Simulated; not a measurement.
# AsAu3 (model cell, started as anti-ReO3 type): phonons and vibrational spectra

Aim: the vibrations of AsAu3 (model cell, started as anti-ReO3 type), their spectra, and whether the structure is stable.

Program: an electronic-structure code. Level of theory: DFT PBEsol, scalar-relativistic, plane waves, PAW. Results are calculated unless marked as measured.

The structure was built from a prototype and need not be the compound's stable phase.

## (1) The starting structure

The structure is cubic, space group Pm-3m (No. 221). Conventional cell: a = 5.850 Å, b = 5.850 Å, c = 5.850 Å, α = 90.00°, β = 90.00°, γ = 90.00°. Nearest to As lie 6 Au at 2.92 Å. Nearest to Au lie 2 As at 2.92 Å. Farther neighbours are not listed.

As a file:

```cif
data_structure
_symmetry_space_group_name_H-M 'P 1'
_symmetry_Int_Tables_number 1
_cell_length_a 5.8500
_cell_length_b 5.8500
_cell_length_c 5.8500
_cell_angle_alpha 90.000
_cell_angle_beta 90.000
_cell_angle_gamma 90.000
_cell_volume 200.20
loop_
_atom_site_label
_atom_site_type_symbol
_atom_site_fract_x
_atom_site_fract_y
_atom_site_fract_z
_atom_site_occupancy
As1 As 0.00000 0.00000 0.00000 1
Au2 Au 0.50000 0.00000 0.00000 1
Au3 Au 0.00000 0.50000 0.00000 1
Au4 Au 0.00000 0.00000 0.50000 1
```

## (2) Bringing the structure to rest, k-mesh 8×8×8, smearing width 0.1 eV

Harmonic phonons are second derivatives at a point where the forces vanish, and they are wanted at zero stress, so atoms and cell are relaxed first.

input.yaml reads:

```yaml
crystal:
  lattice:
    - [5.85, 0.0, 0.0]
    - [0.0, 5.85, 0.0]
    - [0.0, 0.0, 5.85]
  atoms:
    - { symbol: As, position: [0.0, 0.0, 0.0] }
    - { symbol: Au, position: [0.5, 0.0, 0.0] }
    - { symbol: Au, position: [0.0, 0.5, 0.0] }
    - { symbol: Au, position: [0.0, 0.0, 0.5] }
kpoints:
  mp_grid: { grid: [8, 8, 8] }
hamiltonian:
  xc: pbesol
scf:
  occupations: { method: gaussian, width: 0.1 }
output:
  forces: true
  stress: true
  eigenvalues: true
relax:
  adjacent_minimum: "off"
  f_tol: 0.005
  max_steps: 80
  cell: { stress_tol: 0.05 }
```

Run with:

```bash
dft run input.yaml --threads 4 --pin off --max-ram 7168MiB --backend cpu --events-out ev --progress --plain --runs-dir out
```

Numbers of over 12 decimals in the logs are rounded to 6 here.

Output:

```text
Engine: dft, aarch64-unknown-linux-gnu
Pseudopotentials: kind: paw
Pseudopotential: As, paw, valence charge 15, recommended cutoff 420 eV (normal), As.paw
Pseudopotential: Au, paw, valence charge 19, recommended cutoff 420 eV (normal), Au.paw
Functional definition: PBEsol
  exchange = pbesol_x
  correlation = pbesol_c
Crystal: 4 atoms, lattice volume = 200.202 Å³
Basis set: ecut = 420 eV, 3887 PW (Γ), exchange–correlation on 80×80×80 points (8 copies of the dense FFT grid, shifted against one another)
Bands: 44, of which v1, the nominal top of the filled ones, is band 36 counted from 1 (35 counted from 0)
Symmetry: 48 space group operations
Space group: Pm-3m (ITA 221), of the structure as read, at distance tolerance 5.8e-5 Å
k-points: 35 of 512
Non-local potential: As, projectors of the file, l = 0: 2, l = 1: 2, l = 2: 3, l = 3: 1
Non-local potential: Au, projectors of the file, l = 0: 3, l = 1: 2, l = 2: 2, l = 3: 1
PAW form: soft (Blöchl's): semilocal exchange-correlation on the pseudo side does not see the compensation charge
PAW frozen core: As, regenerated for the run's functional, and the local potential with it (the file was generated under x = pbe(κ = 0.804, μ = 0.219515), c = pbe(β = 0.066725))
PAW frozen core: Au, regenerated for the run's functional, and the local potential with it (the file was generated under x = pbe(κ = 0.804, μ = 0.219515), c = pbe(β = 0.066725))
PAW one-centre angular grid: As, 590 points (default); XC on 64 Gauss nodes
PAW one-centre angular grid: Au, 590 points (default); XC on 64 Gauss nodes
Initial density: superposition of atomic densities (neutral atoms: chi_scale 0, normalization atom), corrected by the library's trained network
Initial wavefunctions: pseudopotential atomic-orbital guess
Functional: x = pbesol(κ = 0.804, μ = 0.123457), c = pbesol(β = 0.046)
SCF iter   1: F=—  HF=-43828.370901 eV  |F-HF|=—  |Δ(HF+E_count)|=         —  Δρ=2.31e-3  dr2=1.16e-2  ethr=1.77e-3  ⟨swp⟩=6.8  Hψ=5587  notcnv=0  defer=21
preconditioner: auto → none  [metal: Δε(μ)=0.059 eV  Ē_g=6.463 eV  σ=0.100 eV  W_gap=0.32  n_scr=32 (ndim 8)  ℏωp=16.2 eV  f_vac=0.372  D(μ)=0.95/eV (n_scr^D=0)  sad-step TF]
SCF iter   2: F=—  HF=-43828.372179 eV  |F-HF|=—  |Δ(HF+E_count)|=   1.28e-3  Δρ=1.12e-3  dr2=3.25e-3  ethr=1.61e-5  ⟨swp⟩=2.1  Hψ=2632  notcnv=0  defer=28
SCF iter   3: F=—  HF=-43828.375182 eV  |F-HF|=—  |Δ(HF+E_count)|=   3.00e-3  Δρ=3.59e-4  dr2=4.80e-4  ethr=4.51e-6  ⟨swp⟩=2.0  Hψ=2133  notcnv=0  defer=28
SCF iter   4: F=—  HF=-43828.375964 eV  |F-HF|=—  |Δ(HF+E_count)|=   7.82e-4  Δρ=4.05e-4  dr2=9.06e-4  ethr=6.67e-7  ⟨swp⟩=2.0  Hψ=2362  notcnv=0  defer=28
SCF iter   5: F=—  HF=-43828.375727 eV  |F-HF|=—  |Δ(HF+E_count)|=   2.37e-4  Δρ=5.63e-5  dr2=7.64e-6  ethr=6.67e-7  ⟨swp⟩=2.1  Hψ=2153  notcnv=0  defer=28
SCF iter   6: F=—  HF=-43828.375703 eV  |F-HF|=—  |Δ(HF+E_count)|=   2.47e-5  Δρ=1.25e-5  dr2=3.00e-7  ethr=1.06e-8  ⟨swp⟩=2.0  Hψ=2311  notcnv=0  defer=28
SCF iter   7: F=-43828.375703 eV  HF=-43828.375703 eV  |F-HF|=1.64e-8  |Δ(HF+E_count)|=   2.38e-7  Δρ=2.17e-6  dr2=8.79e-9  ethr=1.39e-10  ⟨swp⟩=9.7  Hψ=6401  notcnv=0
SCF 1 converged in 7 iterations: F = -43828.375703 eV  dr2 = 8.79e-9
  greatest PAW one-centre occupation: 1.001 electrons in one spin orbital (limit 2), on the Au atom at site 3 (counted from 0), in its partial waves of l = 0
relax step   1: F+E_penalty+E_count = -43828.37570289 eV  Δ(F+E_penalty+E_count) = +0.000e0 eV  max|allowed force component| = 3.573e-29 eV/Å  Δτ_max = 0.0000 Å  P = -7.828 GPa  Ω = 200.202 Å³  (7 SCF iters, dr2 threshold 1.00e-7 eV, accepted)
Crystal: 4 atoms, lattice volume = 172.326 Å³
Basis set: ecut = 420 eV, 3407 PW (Γ), exchange–correlation on 80×80×80 points (8 copies of the dense FFT grid, shifted against one another)
Initial density: handed on by an earlier stage of this run
Initial wavefunctions: those handed on with the density
iter 1 solved again at ethr=2.97e-4 eV; its pass at ethr=3.10e-3 eV (dr2=2.14e-1 eV) is discarded
SCF iter   1: F=—  HF=-43829.878204 eV  |F-HF|=—  |Δ(HF+E_count)|=         —  Δρ=7.97e-3  dr2=2.15e-1  ethr=2.97e-4  ⟨swp⟩=1.3  Hψ=8194  notcnv=0
preconditioner: auto → none  [metal: Δε(μ)=0.032 eV  Ē_g=6.874 eV  σ=0.100 eV  W_gap=0.18  n_scr=32 (ndim 8)  ℏωp=17.4 eV  f_vac=0.335  D(μ)=0.33/eV (n_scr^D=0)]
SCF iter   2: F=—  HF=-43829.850542 eV  |F-HF|=—  |Δ(HF+E_count)|=   2.77e-2  Δρ=6.22e-3  dr2=1.04e-1  ethr=2.97e-4  ⟨swp⟩=3.0  Hψ=2647  notcnv=0
SCF iter   3: F=—  HF=-43829.822302 eV  |F-HF|=—  |Δ(HF+E_count)|=   2.82e-2  Δρ=1.31e-3  dr2=1.22e-3  ethr=1.44e-4  ⟨swp⟩=2.0  Hψ=2551  notcnv=0  defer=22
SCF iter   4: F=—  HF=-43829.821890 eV  |F-HF|=—  |Δ(HF+E_count)|=   4.12e-4  Δρ=2.81e-4  dr2=8.07e-5  ethr=1.69e-6  ⟨swp⟩=2.0  Hψ=2445  notcnv=0  defer=22
SCF iter   5: F=—  HF=-43829.821852 eV  |F-HF|=—  |Δ(HF+E_count)|=   3.89e-5  Δρ=7.25e-5  dr2=3.95e-6  ethr=1.12e-7  ⟨swp⟩=2.0  Hψ=2293  notcnv=0  defer=22
SCF iter   6: F=—  HF=-43829.821850 eV  |F-HF|=—  |Δ(HF+E_count)|=   1.73e-6  Δρ=2.64e-5  dr2=1.14e-6  ethr=5.56e-10  ⟨swp⟩=9.8  Hψ=6784  notcnv=0
SCF iter   7: F=-43829.821850 eV  HF=-43829.821850 eV  |F-HF|=3.85e-8  |Δ(HF+E_count)|=   1.96e-7  Δρ=8.71e-6  dr2=5.04e-8  ethr=5.56e-10  ⟨swp⟩=5.0  Hψ=5539  notcnv=0
SCF 2 converged in 7 iterations: F = -43829.821850 eV  dr2 = 5.04e-8
relax step   2: F+E_penalty+E_count = -43829.82184954 eV  Δ(F+E_penalty+E_count) = -1.446e0 eV  max|allowed force component| = 1.292e-29 eV/Å  Δτ_max = 0.0000 Å  P = -8.671 GPa  Ω = 172.326 Å³  energy of the carried Pulay correction = +2.220e-3 eV  (7 SCF iters, dr2 threshold 4.00e-7 eV, accepted)
Crystal: 4 atoms, lattice volume = 147.709 Å³
Basis set: ecut = 420 eV, 2945 PW (Γ), exchange–correlation on 80×80×80 points (8 copies of the dense FFT grid, shifted against one another)
iter 1 solved again at ethr=3.11e-4 eV; its pass at ethr=3.10e-3 eV (dr2=2.24e-1 eV) is discarded
SCF iter   1: F=—  HF=-43831.212122 eV  |F-HF|=—  |Δ(HF+E_count)|=         —  Δρ=9.16e-3  dr2=2.26e-1  ethr=3.11e-4  ⟨swp⟩=1.4  Hψ=8112  notcnv=0
preconditioner: auto → Resta (q_TF=auto, 2.420 Å⁻¹)  ε∞=7.3  [insulator: Δε(μ)=0.266 eV  Ē_g=7.496 eV  σ=0.100 eV  W_gap=0.94  n_scr=32 (ndim 8)  ℏωp=18.8 eV  f_vac=0.299  D(μ)=0.04/eV (n_scr^D=0)  ε∞_Penn≈7.3]
SCF iter   2: F=—  HF=-43831.154770 eV  |F-HF|=—  |Δ(HF+E_count)|=   5.74e-2  Δρ=2.99e-3  dr2=1.71e-2  ethr=3.11e-4  ⟨swp⟩=2.0  Hψ=2373  notcnv=0
SCF iter   3: F=—  HF=-43831.149455 eV  |F-HF|=—  |Δ(HF+E_count)|=   5.31e-3  Δρ=1.26e-3  dr2=2.23e-3  ethr=2.37e-5  ⟨swp⟩=2.1  Hψ=2211  notcnv=0  defer=1
SCF iter   4: F=—  HF=-43831.149021 eV  |F-HF|=—  |Δ(HF+E_count)|=   4.34e-4  Δρ=3.10e-4  dr2=9.26e-5  ethr=3.10e-6  ⟨swp⟩=2.1  Hψ=2249  notcnv=0  defer=1
SCF iter   5: F=—  HF=-43831.148990 eV  |F-HF|=—  |Δ(HF+E_count)|=   3.09e-5  Δρ=1.20e-4  dr2=1.44e-5  ethr=1.29e-7  ⟨swp⟩=2.0  Hψ=2304  notcnv=0  defer=1
SCF iter   6: F=—  HF=-43831.148998 eV  |F-HF|=—  |Δ(HF+E_count)|=   8.11e-6  Δρ=3.17e-5  dr2=1.40e-6  ethr=1.99e-8  ⟨swp⟩=2.0  Hψ=2258  notcnv=0  defer=1
SCF iter   7: F=-43831.148999 eV  HF=-43831.148999 eV  |F-HF|=6.99e-8  |Δ(HF+E_count)|=   1.12e-6  Δρ=5.46e-6  dr2=4.66e-8  ethr=5.56e-10  ⟨swp⟩=8.7  Hψ=6237  notcnv=0
SCF 3 converged in 7 iterations: F = -43831.148999 eV  dr2 = 4.66e-8
relax step   3: F+E_penalty+E_count = -43831.14899910 eV  Δ(F+E_penalty+E_count) = -1.327e0 eV  max|allowed force component| = 1.594e-30 eV/Å  Δτ_max = 0.0000 Å  P = -8.242 GPa  Ω = 147.709 Å³  energy of the carried Pulay correction = +4.477e-3 eV  (7 SCF iters, dr2 threshold 4.00e-7 eV, accepted)
[...]
relax step   4: F+E_penalty+E_count = -43832.11404754 eV  Δ(F+E_penalty+E_count) = -9.650e-1 eV  max|allowed force component| = 8.004e-30 eV/Å  Δτ_max = 0.0000 Å  P = -4.496 GPa  Ω = 125.069 Å³  energy of the carried Pulay correction = +6.855e-3 eV  (7 SCF iters, dr2 threshold 4.00e-7 eV, accepted)
[...]
relax step   5: F+E_penalty+E_count = -43832.12742080 eV  Δ(F+E_penalty+E_count) = -1.337e-2 eV  max|allowed force component| = 5.581e-29 eV/Å  Δτ_max = 0.0000 Å  P = +6.165 GPa  Ω = 105.749 Å³  energy of the carried Pulay correction = +9.157e-3 eV  (7 SCF iters, dr2 threshold 4.00e-7 eV, accepted)
[...]
relax step   6: F+E_penalty+E_count = -43832.27971299 eV  Δ(F+E_penalty+E_count) = -1.523e-1 eV  max|allowed force component| = 9.236e-30 eV/Å  Δτ_max = 0.0000 Å  P = -0.072 GPa  Ω = 114.528 Å³  energy of the carried Pulay correction = +8.077e-3 eV  (6 SCF iters, dr2 threshold 4.00e-7 eV, accepted)
[...]
relax step   7: F+E_penalty+E_count = -43832.27975718 eV  Δ(F+E_penalty+E_count) = -4.419e-5 eV  max|allowed force component| = 8.368e-29 eV/Å  Δτ_max = 0.0000 Å  P = -0.003 GPa  Ω = 114.403 Å³  energy of the carried Pulay correction = +8.092e-3 eV  (4 SCF iters, dr2 threshold 1.30e-8 eV, accepted)
Basis set: ecut = 420 eV, 2205 PW (Γ), exchange–correlation on 72×72×72 points (8 copies of the dense FFT grid, shifted against one another)
Initial wavefunctions: pseudopotential atomic-orbital guess (no wavefunctions were taken with the density)
iter 1 solved again at ethr=2.94e-7 eV; its pass at ethr=3.10e-3 eV (dr2=2.12e-4 eV) is discarded
SCF iter   1: F=—  HF=-43832.274587 eV  |F-HF|=—  |Δ(HF+E_count)|=         —  Δρ=4.40e-4  dr2=2.63e-5  ethr=2.94e-7  ⟨swp⟩=3.4  Hψ=9592  notcnv=0
preconditioner: auto → Resta (q_TF=auto, 2.526 Å⁻¹)  ε∞=6.7  [insulator: Δε(μ)=0.333 eV  Ē_g=8.950 eV  σ=0.100 eV  W_gap=0.98  n_scr=26 (ndim 8)  ℏωp=21.4 eV  f_vac=0.232  D(μ)=0.01/eV (n_scr^D=0)  ε∞_Penn≈6.7]
SCF iter   2: F=—  HF=-43832.274620 eV  |F-HF|=—  |Δ(HF+E_count)|=   3.35e-5  Δρ=2.27e-4  dr2=6.77e-6  ethr=3.65e-8  ⟨swp⟩=2.7  Hψ=2814  notcnv=0
SCF iter   3: F=—  HF=-43832.274625 eV  |F-HF|=—  |Δ(HF+E_count)|=   5.16e-6  Δρ=3.72e-5  dr2=1.66e-7  ethr=9.40e-9  ⟨swp⟩=2.6  Hψ=2729  notcnv=0
SCF iter   4: F=—  HF=-43832.274628 eV  |F-HF|=—  |Δ(HF+E_count)|=   2.54e-6  Δρ=4.54e-6  dr2=1.50e-8  ethr=2.30e-10  ⟨swp⟩=2.0  Hψ=2421  notcnv=0
SCF iter   5: F=—  HF=-43832.274628 eV  |F-HF|=—  |Δ(HF+E_count)|=   1.31e-9  Δρ=1.69e-6  dr2=1.87e-9  ethr=2.08e-11  ⟨swp⟩=2.1  Hψ=2343  notcnv=0
SCF iter   6: F=—  HF=-43832.274628 eV  |F-HF|=—  |Δ(HF+E_count)|=   1.08e-9  Δρ=2.45e-7  dr2=1.38e-10  ethr=2.60e-12  ⟨swp⟩=2.0  Hψ=2362  notcnv=0
SCF iter   7: F=-43832.274628 eV  HF=-43832.274628 eV  |F-HF|=1.24e-10  |Δ(HF+E_count)|=  4.95e-10  Δρ=9.82e-8  dr2=3.01e-11  ethr=1.00e-12  ⟨swp⟩=5.1  Hψ=5242  notcnv=0
SCF 8 converged in 7 iterations: F = -43832.274628 eV  dr2 = 3.01e-11
relax step   8: F+E_penalty+E_count = -43832.27462801 eV  Δ(F+E_penalty+E_count) = +5.129e-3 eV  max|allowed force component| = 3.885e-29 eV/Å  Δτ_max = 0.0000 Å  P = -0.017 GPa  Ω = 114.403 Å³  stress off target by 1.69e-2 GPa  SCF on the basis re-selected at this cell (its energy is not comparable with the rows above)  (7 SCF iters)
basis re-selected at this cell: Δ(F+E_penalty+E_count) = +5.129e-3 eV, ΔP = -0.014 GPa vs the last step (what re-selecting the basis moved, of the pressure what is left beyond the Pulay correction that the steps carried, after the strain that the cell walked since its last selection, with what the two solves' SCF thresholds leave and, on support functions, any second-order correction that the steps lacked; it is no measure of the basis error at this ecutwfc). The dense FFT grid was sized anew with the basis: this SCF ran on 36×36×36 points, the steps before it on 40×40×40, so part of this shift can come from that change (see relax.cell in the input reference). [rest of the remark cut]
SCF converged after 7 iterations
Free energy (F): -43832.274628 eV
Harris-Foulkes:  -43832.274628 eV  (|F-HF|=1.24e-10)
Internal energy: -43832.274584 eV  (E = F + TS)
E sigma→0 (E₀):  -43832.274606 eV
Entropy (-TS):   -0.000044 eV (-0.011 meV/atom)
Fermi energy:    9.128837 eV
--- Per-component energies (eV) ---
  E_band       = -1511.740235
  E_kinetic    = 1920.923929
  E_local      = -11674.557546  (includes V_loc(G=0)·N_el)
  E_nonlocal   = -432.178148
  E_hartree    = 5220.537553
  E_xc         = -754.984276
  E_vxc        = -898.325497  (∫ρ·V_xc dr)
  E_paw        = -30495.175325  (= ΣΔE_a)
  E_vpaw       = -868.682397  (= ΣTr[D̂ρ^β])
  E_aug_tail   = 0.004175  (compensation charges beyond the density's cutoff)
  E_ewald      = -7618.739812
  E_core_change = 1.894866  (= ΣΔE_core)
  E_smearing   = -0.000044  (= −TS)
  E_closure    = 0.000000  (closes the sum)
  Σ components = -43832.274628   (vs F -43832.274628, Δ=0.00e0)
--- Forces (eV/Å), atoms counted from 1 ---
  atom   1  As    -0.00000000    -0.00000000    -0.00000000
  atom   2  Au     0.00000000     0.00000000     0.00000000
  atom   3  Au    -0.00000000    -0.00000000    -0.00000000
  atom   4  Au     0.00000000    -0.00000000     0.00000000
  max |Σ_I F_I| component: 4.65e-29 eV/Å
--- Stress (GPa, compression-positive) ---
       -0.016916       0.000000      -0.000000
        0.000000      -0.016916      -0.000000
       -0.000000      -0.000000      -0.016916
  P = ⅓ Tr σ = -0.0169 GPa (-0.169 kbar)
--- Band table (eV; the first three rows and the last of 35) ---
  k-point 0: bands = [... 32 lower, 6.2938, 6.2938, 6.2938, 6.5984, 9.8996, 9.8996, 10.8133, 14.9433, ... 4 higher]
  k-point 1: bands = [... 32 lower, 6.2939, 6.5603, 6.7271, 6.7271, 9.8912, 10.0987, 11.1985, 14.7145, ... 4 higher]
  k-point 2: bands = [... 32 lower, 6.3274, 6.4495, 7.2788, 7.2788, 9.8706, 10.0417, 12.6652, 14.3922, ... 4 higher]
  k-point 34: bands = [... 32 lower, 6.4009, 8.0139, 8.0139, 8.0139, 10.2369, 10.2369, 10.2369, 15.5810, ... 4 higher]
--- Relaxed structure (7 steps of the walk, 7 accepted, 1 SCFs on fresh bases) ---
  F+E_penalty+E_count = -43832.27462801 eV   max|allowed force component| = 3.885e-29 eV/Å   (the final SCF, on the basis selected at the relaxed cell)
  cell:  # Å, volume = 114.4030 Å³
    - [4.854514, 0, 0]
    - [0, 4.854514, 0]
    - [0, 0, 4.854514]
  atoms:
    - { symbol: As, position: [0, 0, 0] }
    - { symbol: Au, position: [0.500000, 0, 0] }
    - { symbol: Au, position: [0, 0.500000, 0] }
    - { symbol: Au, position: [0, 0, 0.500000] }
```

Wall time 33 s (4 threads of Arm Neoverse V1, shared host); peak memory 0.65 GiB.

Step by step:

```tsv
step	energy less that of the first step (eV)	largest force component (eV/Å)	pressure (GPa)	volume (Å³)
1	0.0000	0.0000	-7.83	200.20
2	-1.4461	0.0000	-8.67	172.33
3	-2.7733	0.0000	-8.24	147.71
4	-3.7383	0.0000	-4.50	125.07
5	-3.7517	0.0000	6.17	105.75
6	-3.9040	0.0000	-0.07	114.53
7	-3.9041	0.0000	0.00	114.40
8*	-3.8989	0.0000	-0.02	114.40
```

Relaxation steps marked * repeat the geometry before them on a plane-wave basis chosen anew for their cell, so energy and pressure can jump there.

The run keeps the 48 symmetry operations that it works with, so distortions that break them were not tested.

```tsv
cell as run	before	after	change
a (Å)	5.850	4.855	-17.0 %
b (Å)	5.850	4.855	-17.0 %
c (Å)	5.850	4.855	-17.0 %
volume (Å³/atom)	50.05	28.60	-42.9 %
```

Final coordinates:

```xyz
4
Lattice="4.8545 0.0000 0.0000 0.0000 4.8545 0.0000 0.0000 0.0000 4.8545" Properties=species:S:1:pos:R:3 pbc="T T T"
As    0.0000    0.0000    0.0000
Au    2.4273    0.0000    0.0000
Au    0.0000    2.4273    0.0000
Au    0.0000    0.0000    2.4273
```

Numbers from this step:

- pressure: -0.01692 GPa
- volume per atom: 28.60 Å³
- gap on the k-mesh: 0.3334 eV
- direct gap on mesh: 0.3334 eV

In this step the volume went from 50.05 to 28.60 Å³/atom.

## (3) Bringing the structure to rest, k-mesh 6×6×6, smearing width 0.02 eV

The relaxation is repeated from its end, on the mesh and smearing that suit the cell and gap now reached.

input.yaml, the sections that differ from step 2:

```yaml
crystal:
  lattice:
    - [4.8545141847, 0.0, 0.0]
    - [0.0, 4.8545141847, 0.0]
    - [0.0, 0.0, 4.8545141847]
  atoms:
    - { symbol: As, position: [0.0, 0.0, 0.0] }
    - { symbol: Au, position: [0.5, 0.0, 0.0] }
    - { symbol: Au, position: [0.0, 0.5, 0.0] }
    - { symbol: Au, position: [0.0, 0.0, 0.5] }
kpoints:
  mp_grid: { grid: [6, 6, 6] }
scf:
  occupations: { method: gaussian, width: 0.02 }
# hamiltonian, output, relax: as in step 2
```

Output:

```text
[...]
Crystal: 4 atoms, lattice volume = 114.403 Å³
Basis set: ecut = 420 eV, 2205 PW (Γ), exchange–correlation on 72×72×72 points (8 copies of the dense FFT grid, shifted against one another)
Bands: 44, of which v1, the nominal top of the filled ones, is band 36 counted from 1 (35 counted from 0)
Symmetry: 48 space group operations
[...]
k-points: 20 of 216
[...]
--- Relaxed structure (1 steps of the walk, 1 accepted, 1 SCFs on fresh bases) ---
[...]
cell:  # Å, volume = 114.4030 Å³
    - [4.8545141847, 0.0, 0.0]
    - [0.0, 4.8545141847, 0.0]
    - [0.0, 0.0, 4.8545141847]
  atoms:
    - { symbol: As, position: [0.0, 0.0, 0.0] }
    - { symbol: Au, position: [0.5, 0.0, 0.0] }
    - { symbol: Au, position: [0.0, 0.5, 0.0] }
    - { symbol: Au, position: [0.0, 0.0, 0.5] }
[key lines of the parts left out:]
SCF converged after 5 iterations
Free energy (F): -43832.257508 eV
Fermi energy:    9.139550 eV
P = ⅓ Tr σ = -0.0150 GPa (-0.150 kbar)
```

It took 3.7 s on 4 threads; peak memory 0.48 GiB.

Little changed from the start: no atom moved by 0.005 Å and no cell edge by 0.1 %.

Numbers from this step:

```yaml
pressure: -0.01500 GPa
gap_on_the_k_mesh: 0.3260 eV
direct_gap_on_mesh: 0.3260 eV
```

In this step the volume went from 28.60 to 28.60 Å³/atom.

## (4) Relaxing to small forces for the phonons

Phonons need a cell at rest on their own settings, so the relaxation is repeated with tight tolerances on forces and stress on the k mesh and occupations of the first response run.

input.yaml, the sections that differ from step 3:

```yaml
scf:
  occupations: { method: fixed }
relax:
  adjacent_minimum: "off"
  f_tol: 0.001
  max_steps: 60
  cell: { stress_tol: 0.01 }
# crystal, kpoints, hamiltonian, output: as in step 3
```

Output:

```text
[...]
Crystal: 4 atoms, lattice volume = 114.403 Å³
Basis set: ecut = 420 eV, 2205 PW (Γ), exchange–correlation on 72×72×72 points (8 copies of the dense FFT grid, shifted against one another)
Bands: 44, of which v1, the nominal top of the filled ones, is band 36 counted from 1 (35 counted from 0)
Symmetry: 48 space group operations
[...]
k-points: 20 of 216
[...]
--- Relaxed structure (2 steps of the walk, 2 accepted, 1 SCFs on fresh bases) ---
[...]
cell:  # Å, volume = 114.3721 Å³
    - [4.854077, 0.0, 0.0]
    - [0.0, 4.854077, 0.0]
    - [0.0, 0.0, 4.854077]
  atoms:
    - { symbol: As, position: [0, 0, 0] }
    - { symbol: Au, position: [0.5, 0, 0] }
    - { symbol: Au, position: [0, 0.5, 0] }
    - { symbol: Au, position: [0, 0, 0.5] }
[key lines of the parts left out:]
SCF converged after 7 iterations
Free energy (F): -43832.257515 eV
Fermi energy:    8.981056 eV
P = ⅓ Tr σ = 0.0022 GPa (0.022 kbar)
```

It took 5.1 s on 4 threads; peak memory 0.48 GiB; 19 s of CPU time.

Little changed from the start: no atom moved by 0.005 Å and no cell edge by 0.1 %.

Numbers from this step:

```
pressure           : 0.002231 GPa
gap on the k-mesh  : 0.3261 eV
volume per atom    : 28.59 Å³
direct gap on mesh : 0.3261 eV
```

The forces vanish by symmetry and the pressure is 0.002 GPa, within the tolerances set. The cell now holds 28.59 Å³/atom.

(Continued in part 2 of 2.)

[Logs are printed without paths, hosts, clocks, repeated set-up lines and the standing remarks that a program may print on its own settings, such as how far it seeks lower states.]

[Hosts, paths, dates, database ids (printed as entryN), source tags and the programs' standing remarks are cut or masked in the printed files.]
